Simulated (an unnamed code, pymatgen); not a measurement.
# An unknown phase: cell and symmetry from its lines

Radiation: neutrons of λ = 1.622 Å. One phase. It contains Cs, Ti and F. Its calculated density is 4.90 g/cm³.

Simulated with pymatgen: kinematic powder neutron diffraction, constant wavelength, bound coherent scattering lengths of natural elements, Lorentz factor 1/(sin² θ cos θ), nuclear scattering alone; isotropic B of 0.59 Å² (Cs), 0.57 Å² (Ti) and 0.78 Å² (F). In this Laue class inequivalent planes fall at the same angle; a line is named by one strong member, which may differ between radiations. Listed are lines of intensity 0.1 or more between 10° and 75°.

```csv
2θ (°),d (Å),I
21.638,4.3206,4.7
30.785,3.0555,3.0
30.791,3.0548,3.0
37.942,2.4947,100.0
37.953,2.4940,33.3
44.099,2.1603,40.2
49.629,1.9324,2.0
49.638,1.9321,2.0
54.740,1.7641,1.0
54.744,1.7640,2.0
54.756,1.7636,1.0
64.126,1.5277,20.2
64.141,1.5274,20.2
68.536,1.4403,1.2
68.543,1.4402,1.2
68.556,1.4400,0.6
72.817,1.3664,1.2
72.827,1.3662,1.2
```

Q: What are the crystal system, the lattice parameters and the possible space groups?

A cell with hexagonal axes accounts for every line: 1/d² = 4(h² + hk + k²)/(3a²) + l²/c². Least squares over the listed lines gives 4/(3a²) = 0.035705 and 1/c² = 0.017863 Å⁻².

| 2θ (°) | 1/d² obs | hkl | 1/d² calc |
| --- | --- | --- | --- |
| 21.638 | 0.05357 | 101 | 0.05357 |
| 30.785 | 0.10712 | 110 | 0.10711 |
| 30.791 | 0.10716 | 012 | 0.10716 |
| 37.942 | 0.16068 | 021 | 0.16068 |
| 37.953 | 0.16077 | 003 | 0.16077 |
| 44.099 | 0.21427 | 202 | 0.21427 |
| 49.629 | 0.26779 | 211 | 0.26780 |
| 49.638 | 0.26788 | 113 | 0.26788 |
| 54.740 | 0.32135 | 300 | 0.32134 |
| 54.744 | 0.32139 | 122 | 0.32139 |
| 54.756 | 0.32152 | 104 | 0.32152 |
| 64.126 | 0.42845 | 220 | 0.42846 |
| 64.141 | 0.42863 | 024 | 0.42863 |
| 68.536 | 0.48203 | 131 | 0.48203 |
| 68.543 | 0.48212 | 303 | 0.48211 |
| 68.556 | 0.48228 | 015 | 0.48228 |
| 72.817 | 0.53562 | 312 | 0.53562 |
| 72.827 | 0.53575 | 214 | 0.53575 |

Cell: a = 6.1109 Å, c = 7.4820 Å; volume 242.0 Å³.

All indices obey -h+k+l=3n, so the lattice is rhombohedrally centred (R). The space group sets no further condition on zones or rows. Absences alone leave R3, R-3, R32, R3m and R-3m; intensities must choose among them.

The cell's mass is ρV/1.6605 = 713 u, which 3 × CsTiF3 (237.77 u each) matches.

The pattern was computed from this structure, CsTiF3, R3m (no. 160):

```csv
site,atom,x,y,z
3a,Cs,0,0,0.0138
3a,Ti,0,0,0.5142
9b,F,0.6668,0.8334,0.3474
```

The structure is made up (other elements in a known structure type) and was relaxed with DFT (PBE) in that symmetry; it need not be stable.

Run times and hardware (CsTiF3), all on 4 threads of Arm Neoverse V1, shared host:

| program | run | level | atoms | k-mesh | cutoff | wall time |
| --- | --- | --- | --- | --- | --- | --- |
| pymatgen | neutron powder pattern | – | – | – | – | 1.3 s |
| unnamed code | cell relaxation | PBE | 5 | 6×6×6 | 420 eV | 20 s |

[Logs are printed without paths, hosts, clocks, repeated set-up lines and the standing remarks that a program may print on its own settings, such as how far it seeks lower states.]

[A formula made up here can match a known compound.]
